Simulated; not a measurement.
# Straining BN (honeycomb monolayer): density functionals against G0W0, part 3 of 3

Wanted: gap changes of BN (honeycomb monolayer) under several strains (per length; ions relaxed at each).

A semilocal functional, HSE06 and G0W0, plane waves, PAW. Known limits of the many-body steps: not at the basis limit; coarse mesh for a sheet.

So far. Step 12 (Uniaxial along x -1.0 %: G0W0): The gap on the mesh goes from 4.68 eV to 6.25 eV, a correction of +1.57 eV. Between the two edge states, bare exchange in place of the xc potential would open the gap by 5.76 eV, and correlation takes back 4.19 eV. Step 13 (Uniaxial along x -1.0 %: HSE06): The gap stands +0.99 eV against PBE.

## (14) Uniaxial along y +2.0 %: PBE

This step: DFT, PBE, plane waves, PAW; PAW set soft_1.

The cell differs from the one that the last finished run ended in (a 2.486 → 2.511 Å, b 2.505 → 2.549 Å, γ 119.8 → 119.5°).

input.yaml reads:

```yaml
crystal:
  lattice:
    - [2.5113617742, 0.0, 0.0]
    - [-1.2556808871, 2.2184011565, 0.0]
    - [0.0, 0.0, 23.2]
  atoms:
    - { symbol: B, position: [0.3339079793, 0.6678159585, 0.5] }
    - { symbol: "N", position: [0.6660920207, 0.3321840415, 0.5] }
  periodic: [true, true, false]
kpoints:
  mp_grid: { grid: [9, 9, 1] }
  band_path:
    path: [[0.0, 0.0, 0.0], [0.5, 0.0, 0.0], [0.3333333333, 0.3333333333, 0.0]]
    npoints: 1
hamiltonian:
  xc: pbe
  pseudopotentials: { kind: paw, paw: { folder: soft_1 } }
scf:
  occupations: { method: fermi_dirac, width: 0.02 }
  n_extra_bands: 4
output:
  eigenvalues: true
  write_density: true
  write_potential: true
  elf: true
  volumetric_format: npy
```

Launch:

```sh
dft run input.yaml --threads 4 --pin off --max-ram 17510MiB --backend cpu --events-out ev --progress --plain --runs-dir out
```

Numbers of over 12 decimals in the logs are rounded to 6 here.

Output:

```text
[...]
Crystal: 2 atoms, lattice volume = 129.252 Å³
Basis set: ecut = 420 eV, 2571 PW (Γ)
Bands: 8, of which v1, the nominal top of the filled ones, is band 4 counted from 1 (3 counted from 0)
Symmetry: 4 space group operations
[...]
k-points: 25 of 81 (time reversal used)
[...]
SCF iter   1: F=—  HF=-544.160814 eV  |F-HF|=—  |Δ(HF+E_count)|=         —  Δρ=6.10e-2  dr2=5.00e0  ethr=3.10e-3  ⟨swp⟩=9.6  Hψ=2293  notcnv=0
[...]
SCF iter   7: F=-542.415176 eV  HF=-542.415176 eV  |F-HF|=3.13e-8  |Δ(HF+E_count)|=   5.39e-7  Δρ=5.57e-6  dr2=5.16e-8  ethr=1.25e-9  ⟨swp⟩=7.7  Hψ=1865  notcnv=0
SCF 1 converged in 7 iterations: F = -542.415176 eV  dr2 = 5.16e-8
[...]
SCF converged after 7 iterations
Free energy (F): -542.415176 eV
[...]
Internal energy: -542.415176 eV  (E = F + TS)
E sigma→0 (E₀):  -542.415176 eV
Fermi energy:    -3.562824 eV
[...]
--- Band table (eV; the first three rows and the last of 25) ---
[...]
° read free of the cell's end (the report's vacuum.weakly_bound_levels)
```

Elapsed: 1.4 s, on 4 threads of Arm Neoverse V2, shared host; peak memory 0.35 GiB.

This step gave:

| Quantity | Value |
| --- | --- |
| gap | 4.589 eV |
| valence top at | K |
| conduction bottom at | K |
| least direct gap | 4.589 eV |
| ionisation potential (top face) | 5.857 eV |
| electron affinity (top face) | 1.268 eV |

The gap is direct, at (0.333, 0.333, 0.000).

## (15) Uniaxial along y +2.0 %: G0W0

This step: G0W0 on PBE, plane waves, PAW; PAW set soft_1.

input.yaml, the sections that differ from step 14:

```yaml
kpoints:
  mp_grid: { grid: [9, 9, 1] }
scf:
  occupations: { method: fixed }
gw:
  n_empty_bands: 133
  ecut_chi: 60.0
  qp_bands: [v2, c2]
  qp_kpoints: band_edges
  screening: { model: contour_deformation }
# crystal, hamiltonian: as in step 14
# output: removed
```

Output:

```text
[...]
Crystal: 2 atoms, lattice volume = 129.252 Å³
Basis set: ecut = 420 eV, 2571 PW (Γ)
Bands: 8, of which v1, the nominal top of the filled ones, is band 4 counted from 1 (3 counted from 0)
Symmetry: 4 space group operations
[...]
k-points: 25 of 81 (time reversal used)
[...]
1     6      0.1282    -0.6814    -0.9191    -1.9526  0.9369     0.4811     0.4803  root
[...]
23     3    -10.3966   -23.0691     4.1250   -17.7009  0.7702   -11.6719   -11.6398  root
    23     4     -7.3631   -19.1854     2.7126   -15.2919  0.7823    -8.5689    -8.5440  root
    23     5      0.0072    -7.0766    -3.7156   -12.5638  0.8061     1.8357     1.7789  root
    23     6      3.5066    -3.4871    -2.8124    -7.4331  0.8496     4.6622     4.6402  root
[key lines of the parts left out:]
SCF converged after 7 iterations
Free energy (F): -542.415176 eV
Fermi energy:    -5.857123 eV
```

Wall time 49 s (4 threads); peak memory 0.75 GiB; 3 min of CPU time.

Numbers from this step:

```yaml
bands_summed: 137
plane_waves_in_the_screening_matrix: 155
g0w0_gap_on_the_mesh: 6.274 eV
k_of_the_valence_top: 0.3333, 0.3333, 0
k_of_the_conduction_bottom: 0, 0, 0
starting_gap_on_the_mesh: 4.588 eV
least_direct_g0w0_gap_on_the_computed_points: 7.121 eV
```

The gap on the mesh goes from 4.59 eV to 6.27 eV, a correction of +1.69 eV, though a band edge has moved to another state.

## (16) Uniaxial along y +2.0 %: HSE06

This step: DFT, HSE06, plane waves, PAW; PAW set soft_1.

input.yaml reads:

```yaml
crystal:
  lattice:
    - [2.5113617742, 0.0, 0.0]
    - [-1.2556808871, 2.2184011565, 0.0]
    - [0.0, 0.0, 23.2]
  atoms:
    - { symbol: B, position: [0.3339079793, 0.6678159585, 0.5] }
    - { symbol: "N", position: [0.6660920207, 0.3321840415, 0.5] }
  periodic: [true, true, false]
kpoints:
  mp_grid: { grid: [9, 9, 1] }
  band_path:
    path: [[0.0, 0.0, 0.0], [0.5, 0.0, 0.0], [0.3333333333, 0.3333333333, 0.0]]
    npoints: 1
hamiltonian:
  xc: hse06
  pseudopotentials: { kind: paw, paw: { folder: soft_1 } }
scf:
  occupations: { method: fixed }
  n_extra_bands: 4
output:
  eigenvalues: true
  write_density: true
  write_potential: true
  elf: true
  volumetric_format: npy
```

Output:

```text
[...]
Crystal: 2 atoms, lattice volume = 129.252 Å³
Basis set: ecut = 420 eV, 2571 PW (Γ)
Bands: 8, of which v1, the nominal top of the filled ones, is band 4 counted from 1 (3 counted from 0)
Symmetry: 4 space group operations
[...]
k-points: 25 of 81 (time reversal used)
[...]
SCF 3 converged in 2 iterations: F = -542.499771 eV  dr2 = 1.99e-8
[...]
Free energy (F): -542.499771 eV
Frozen-core exchange: fock
[...]
Internal energy: -542.499771 eV  (E = F + TS)
E sigma→0 (E₀):  -542.499771 eV
Fermi energy:    -6.631566 eV
[...]
--- Band table (eV; the first three rows and the last of 25) ---
[...]
the weakly bound empty levels are not read free of the cell's end (exact_exchange)
```

Wall time 29 s (4 threads); peak memory 2.4 GiB; 1.7 min of CPU time.

This step gave:

| Item | Value |
| --- | --- |
| gap | 5.716 eV |
| valence top at | K |
| conduction bottom at | Γ |
| least direct gap | 5.994 eV |
| ionisation potential (top face) | 6.632 eV |
| electron affinity (top face) | 0.9152 eV |

The gap stands +1.13 eV against PBE, and the conduction bottom moves to Γ.

## (17) Gaps under strain

Gaps in eV; G0W0 is the start's gap plus the shift on one mesh and one count of bands for all cells.

| strain | PBE | G0W0@PBE | HSE06 | change, PBE | change, G0W0@PBE | change, HSE06 |
| --- | --- | --- | --- | --- | --- | --- |
| unstrained | 4.66 | 6.26 | 5.69 | - | - | - |
| biaxial in xy +4.0 % | 4.36 | 6.30 | 5.75 | −0.305 | +0.042 | +0.065 |
| biaxial in xy +0.5 % | 4.63 | 6.27 | 5.70 | −0.038 | +0.009 | +0.014 |
| uniaxial along x -1.0 % | 4.68 | 6.25 | 5.67 | +0.016 | −0.009 | −0.015 |
| uniaxial along y +2.0 % | 4.59 | 6.27 | 5.72 | −0.075 | +0.017 | +0.027 |

## (18) Outcome

| Quantity | Value |
| --- | --- |
| unstrained | PBE 4.66, G0W0@PBE 6.26, HSE06 5.69 eV |
| biaxial in xy +4.0 % | PBE 4.36, G0W0@PBE 6.30, HSE06 5.75 eV |
| biaxial in xy +0.5 % | PBE 4.63, G0W0@PBE 6.27, HSE06 5.70 eV |
| uniaxial along x -1.0 % | PBE 4.68, G0W0@PBE 6.25, HSE06 5.67 eV |
| uniaxial along y +2.0 % | PBE 4.59, G0W0@PBE 6.27, HSE06 5.72 eV |

Biaxial in xy +4.0 %: the G0W0@PBE gap changes by +0.04 eV. Biaxial in xy +0.5 %: the G0W0@PBE gap changes by under 0.03 eV, which these settings can't resolve. Uniaxial along x -1.0 %: the G0W0@PBE gap changes by under 0.03 eV, which these settings can't resolve. Uniaxial along y +2.0 %: the G0W0@PBE gap changes by under 0.03 eV, which these settings can't resolve. PBE misses the unstrained G0W0@PBE gap by −1.59 eV but its changes by 0.348 eV at most. HSE06 misses the unstrained G0W0@PBE gap by −0.57 eV but its changes by 0.023 eV at most. Levels are read on the mesh, at the zone's corners and at the band edges found on the unstrained path, so a valley that moves off them is missed. The count of screening plane waves jumps between cells, which leaves noise of a few hundredths of an eV in G0W0. The mesh in the plane is coarse for a sheet; gap and any exciton binding can still move on denser ones.

[Paths, hosts, dates, memory and timing lines, banners, echoed tables and standing remarks are left out of the program output.]

[Logs are printed without paths, hosts, clocks, repeated set-up lines and the standing remarks that a program may print on its own settings, such as how far it seeks lower states.]

[Runs of the session that timed out or met a known fault of the program may be left out.]

[Cells called generated may have been cut or substituted from an entry of the Crystallography Open Database or the Materials Project.]

[Hosts, paths, dates, database ids (printed as entryN), source tags and the programs' standing remarks are cut or masked in the printed files.]
